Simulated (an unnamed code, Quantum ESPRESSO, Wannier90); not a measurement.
# straight Ca chain, spacing 3.63 Å: Wannier functions and conductance, part 2 of 5

How many channels does the wire offer, and does a small Wannier basis get them right? The wire: straight Ca chain, spacing 3.63 Å.

Quantum ESPRESSO 7.5 and Wannier90 3.1.0; plane-wave DFT, LDA, GBRV ultrasoft pseudopotentials; cross-check by the unnamed code with PAW datasets.

So far. Step 2 (SCF with pw.x): The run needed 9 iterations to bring the estimated error under 1e-07 Ry.

## Step 4: Neighbour list from wannier90 -pp

Level of this step: maximally localised Wannier functions and ballistic conductance; plane-wave DFT, LDA, GBRV ultrasoft pseudopotentials (Wannier90).

The .win file sets projections and windows: states in the frozen window are kept exactly, the outer window gives room to disentangle.

The input, wan.win:

```
num_wann = 9
num_bands = 20
num_iter = 200
num_print_cycles = 20
conv_tol = 1e-8
conv_window = 5
guiding_centres = true
dis_num_iter = 1500
dis_conv_tol = 1e-8
dis_win_min = -11.8967
dis_win_max = 8.1033
dis_froz_max = 0.6033
search_shells = 120
fermi_energy = -0.8967

transport = true
transport_mode = bulk
one_dim_axis = z
dist_cutoff = 18.04
dist_cutoff_mode = one_dim
tran_win_min = -4.0
tran_win_max = 2.0
tran_energy_step = 0.02

bands_plot = true
bands_num_points = 96
begin kpoint_path
G 0.0 0.0 0.0 Z 0.0 0.0 0.5
end kpoint_path

begin projections
Ca:s;p;d
end projections

begin unit_cell_cart
ang
  8.0000000000 0.0000000000 0.0000000000
  0.0000000000 8.0000000000 0.0000000000
  0.0000000000 0.0000000000 3.6270000000
end unit_cell_cart

begin atoms_frac
  Ca 0.0000000000 0.0000000000 0.0000000000
end atoms_frac

mp_grid = 1 1 10
begin kpoints
  0.0 0.0 0.0000000000
  0.0 0.0 0.1000000000
  0.0 0.0 0.2000000000
  0.0 0.0 0.3000000000
  0.0 0.0 0.4000000000
  0.0 0.0 0.5000000000
  0.0 0.0 0.6000000000
  0.0 0.0 0.7000000000
  0.0 0.0 0.8000000000
  0.0 0.0 0.9000000000
end kpoints
```

Command:

```
$ OMP_NUM_THREADS=1 wannier90.x -pp wan > wan.pp.log
```

The program printed:

```text
+---------------------------------------------------+
             |                                                   |
             |                   WANNIER90                       |
             |                                                   |
             +---------------------------------------------------+
             |                                                   |
             |        Welcome to the Maximally-Localized         |
             |        Generalized Wannier Functions code         |
             |                             |
             |                                                   |
             |                                                   |
             |  Wannier90 Developer Group:                       |
             |    Giovanni Pizzi    (EPFL)                       |
             |    Valerio Vitale    (Cambridge)                  |
             |    David Vanderbilt  (Rutgers University)         |
             |    Nicola Marzari    (EPFL)                       |
             |    Ivo Souza         (Universidad del Pais Vasco) |
             |    Arash A. Mostofi  (Imperial College London)    |
             |    Jonathan R. Yates (University of Oxford)       |
             |                                                   |
             |  For the full list of Wannier90 3.x authors,      |
             |  please check the code documentation and the      |
             |  README on the GitHub page of the code            |
             |                                                   |
             |                                                   |
             |  Please cite                                      |
             |                                                   |
             |  [ref] "Wannier90 as a community code:            |
             |        new features and applications",            |
             |        G. Pizzi et al., J. Phys. Cond. Matt. 32,  |
             |        165902 (2020).                             |
             |            |
             |                                                   |
             |  in any publications arising from the use of      |
             |  this code. For the method please cite            |
             |                                                   |
             |  [ref] "Maximally Localized Generalised Wannier   |
             |         Functions for Composite Energy Bands"     |
             |         N. Marzari and D. Vanderbilt              |
             |         Phys. Rev. B 56 12847 (1997)              |
             |                                                   |
             |  [ref] "Maximally Localized Wannier Functions     |
             |         for Entangled Energy Bands"               |
             |         I. Souza, N. Marzari and D. Vanderbilt    |
             |         Phys. Rev. B 65 035109 (2001)             |
             |                                                   |
             |                                                   |
             | Copyright (c) 1996-2020                           |
             |        The Wannier90 Developer Group and          |
             |        individual contributors                    |
             |                                                   |
             |      Release: 3.1.0        5th March    2020      |
             |                                                   |
             | This program is free software; you can            |
             | redistribute it and/or modify it under the terms  |
             | of the GNU General Public License as published by |
             | the Free Software Foundation; either version 2 of |
             | the License, or (at your option) any later version|
             |                                                   |
             | This program is distributed in the hope that it   |
             | will be useful, but WITHOUT ANY WARRANTY; without |
             | even the implied warranty of MERCHANTABILITY or   |
             | FITNESS FOR A PARTICULAR PURPOSE. See the GNU     |
             | General Public License for more details.          |
             |                                                   |
             | You should have received a copy of the GNU General|
             | Public License along with this program; if not,   |
             | write to the Free Software Foundation, Inc.,      |
             | 675 Mass Ave, Cambridge, MA 02139, USA.           |
             |                                                   |
             +---------------------------------------------------+
[date or host left out]
             +---------------------------------------------------+

 ******************************************************************************
 * -> Using CODATA 2006 constant values                                       *
 *    (                      *
 * -> Using Bohr value from CODATA                                            *
 ******************************************************************************

 Running in serial (with parallel executable)

                                    ------
                                    SYSTEM
                                    ------

                              Lattice Vectors (Ang)
                    a_1     8.000000   0.000000   0.000000
                    a_2     0.000000   8.000000   0.000000
                    a_3     0.000000   0.000000   3.627000

                   Unit Cell Volume:     232.12800  (Ang^3)

                        Reciprocal-Space Vectors (Ang^-1)
                    b_1     0.785398   0.000000   0.000000
                    b_2     0.000000   0.785398   0.000000
                    b_3     0.000000   0.000000   1.732337

 *----------------------------------------------------------------------------*
 |   Site       Fractional Coordinate          Cartesian Coordinate (Ang)     |
 +----------------------------------------------------------------------------+
 | Ca   1   0.00000   0.00000   0.00000   |    0.00000   0.00000   0.00000    |
 *----------------------------------------------------------------------------*
                                ------------
                                K-POINT GRID
                                ------------

             Grid size =  1 x  1 x 10      Total points =   10

 *---------------------------------- MAIN ------------------------------------*
 |  Number of Wannier Functions               :                 9             |
 |  Number of Objective Wannier Functions     :                 9             |
[...]
|  Write on-site energies <0n|H|0n> to file  :                 F             |
 |  Use guiding centre to control phases      :                 T             |
 |  Use phases for initial projections        :                 F             |
 |  Iterations before starting guiding centres:                 0             |
 |  Iterations between using guiding centres  :                 1             |
 *----------------------------------------------------------------------------*
 *------------------------------- DISENTANGLE --------------------------------*
 |  Using band disentanglement                :                 T             |
 |  Total number of iterations                :              1500             |
 |  Mixing ratio                              :             0.500             |
 |  Convergence tolerence                     :         1.000E-08             |
 |  Convergence window                        :                 3             |
 *----------------------------------------------------------------------------*
 *-------------------------------- PLOTTING ----------------------------------*
 |  Plotting interpolated bandstructure       :                 T             |
 |   Number of K-path sections                :                 1             |
 |   Divisions along first K-path section     :                96             |
 |   Output format                            :           gnuplot             |
 |   Output mode                              :               s-k             |
 *----------------------------------------------------------------------------*
 |   K-space path sections:                                                   |
 |    From: G       0.000  0.000  0.000     To: Z       0.000  0.000  0.500   |
 *----------------------------------------------------------------------------*
 *------------------------------- TRANSPORT ----------------------------------*
 |  Transport mode                            :              bulk             |
 |   Hamiltonian from external files          :                 F             |
 |   System extended in                       :                 z             |
 |   Centre of the unit cell to which WF are translated (fract. coords):      |
 |                                       0.000000,    0.000000,    0.000000   |
 |  Fermi energy (eV)                         :            -0.897             |
 *----------------------------------------------------------------------------*

 *---------------------------------- K-MESH ----------------------------------*
 +----------------------------------------------------------------------------+
 |                    Distance to Nearest-Neighbour Shells                    |
 |                    ------------------------------------                    |
 |          Shell             Distance (Ang^-1)          Multiplicity         |
 |          -----             -----------------          ------------         |
 |             1                   0.173234                      2            |
 |             2                   0.346467                      2            |
 |             3                   0.519701                      2            |
 |             4                   0.692935                      2            |
 |             5                   0.785398                      4            |
 |             6                   0.804276                      8            |
 |             7                   0.858423                      8            |
 |             8                   0.866168                      2            |
 |             9                   0.941775                      8            |
 |            10                   1.039402                      2            |
 |            11                   1.047382                      8            |
 |            12                   1.110721                      4            |
 |            13                   1.124149                      8            |
 |            14                   1.163503                      8            |
 |            15                   1.169230                      8            |
 |            16                   1.212636                      2            |
[...]
|           113                   2.915341                     16            |
 |           114                   2.924490                      8            |
 |           115                   2.926773                      8            |
 |           116                   2.932457                     16            |
 |           117                   2.944972                      2            |
 |           118                   2.961301                     16            |
 |           119                   2.986007                      8            |
 |           120                   2.994360                     16            |
 +----------------------------------------------------------------------------+
 | The b-vectors are chosen automatically                                     |
 | The following shells are used:   1,  5                                     |
 +----------------------------------------------------------------------------+
 |                        Shell   # Nearest-Neighbours                        |
 |                        -----   --------------------                        |
 |                          1               2                                 |
 |                          5               4                                 |
 +----------------------------------------------------------------------------+
 | Completeness relation is fully satisfied [Eq. (B1), PRB 56, 12847 (1997)]  |
 +----------------------------------------------------------------------------+
 |                  b_k Vectors (Ang^-1) and Weights (Ang^2)                  |
 |                  ----------------------------------------                  |
 |            No.         b_k(x)      b_k(y)      b_k(z)        w_b           |
 |            ---        --------------------------------     --------        |
 |             1         0.000000    0.000000    0.173234    16.661166        |
 |             2         0.000000    0.000000   -0.173234    16.661166        |
 |             3         0.785398    0.000000    0.000000     0.810569        |
 |             4         0.000000    0.785398    0.000000     0.810569        |
 |             5         0.000000   -0.785398    0.000000     0.810569        |
 |             6        -0.785398    0.000000    0.000000     0.810569        |
 +----------------------------------------------------------------------------+
 |                           b_k Directions (Ang^-1)                          |
 |                           -----------------------                          |
 |            No.           x           y           z                         |
 |            ---        --------------------------------                     |
 |             1         0.000000    0.000000    0.173234                     |
 |             2         0.785398    0.000000    0.000000                     |
 |             3         0.000000    0.785398    0.000000                     |
 +----------------------------------------------------------------------------+

 *============================================================================*

 Starting a new Wannier90 calculation ...

 Exiting... wan.nnkp written.
```

Hardware: 1 MPI rank of Arm Neoverse V2, shared host.

## Step 5: Overlaps and projections

pw2wannier90.x computes the overlaps between neighbouring k-points and the projections.

The input, wan.p2w.in:

```
&inputpp
  prefix = 'nscf'
  outdir = './out'
  seedname = 'wan'
  write_mmn = .true.
  write_amn = .true.
  write_unk = .false.
/
```

Command:

```
$ OMP_NUM_THREADS=1 mpirun -n 2 pw2wannier90.x -in wan.p2w.in > wan.p2w.out
```

The program printed:

```text
[banner, memory and clock lines left out]
Program PW2WANNIER v.7.5 starts

          URL

     Reading nscf_save data

     ./out/nscf.save/

     IMPORTANT: XC functional enforced from input :
     Exchange-correlation= PZ
                           (   1   1   0   0   0   0   0)
     Any further DFT definition will be discarded
     Please, verify this is what you really want

     Reading collected, re-writing distributed wavefunctions

      Spin CASE ( default = unpolarized )

  Wannier mode is: standalone

  -----------------
  *** Reading nnkp
  -----------------

  Checking info from wannier.nnkp file

  - Real lattice is ok
  - Reciprocal lattice is ok
  - K-points are ok
  - Number of wannier functions is ok (  9)
  - All guiding functions are given

  Projections:
    0.000000    0.000000    0.000000  0  1  1    1.000000
    0.000000    0.000000    0.000000  1  1  1    1.000000
    0.000000    0.000000    0.000000  1  2  1    1.000000
    0.000000    0.000000    0.000000  1  3  1    1.000000
    0.000000    0.000000    0.000000  2  1  1    1.000000
    0.000000    0.000000    0.000000  2  2  1    1.000000
    0.000000    0.000000    0.000000  2  3  1    1.000000
    0.000000    0.000000    0.000000  2  4  1    1.000000
    0.000000    0.000000    0.000000  2  5  1    1.000000

  Reading data about k-point neighbours

  All neighbours are found

  Opening pp-files

  *** Compute  A projections

  Number of local k points =       10
       1       2       3       4       5       6       7       8       9      10
  AMN calculated

  ---------------
  *** Compute  M
  ---------------

  Number of local k points =       10
       1       2       3       4       5       6       7       8       9      10
  MMN calculated

  *** Orbital terms are not computed

  *** SHC terms are not computed

  ----------------
  *** Write bands
  ----------------

  *** Plot info is not printed

  *** Parity info is not printed

  ------------
  *** Stop pp
  ------------

     Internal routines:
```

[end of part 2 of 5]

[Logs are printed without paths, hosts, clocks, repeated set-up lines and the standing remarks that a program may print on its own settings, such as how far it seeks lower states.]

[Hosts, paths, dates, database ids (printed as entryN), source tags and the programs' standing remarks are cut or masked in the printed files.]

[Maps of the electrostatic potential energy from the unnamed code leave out the sawtooth potential of an applied field or a dipole correction, so their vacuum need not be flat; planar profiles and work functions include it.]
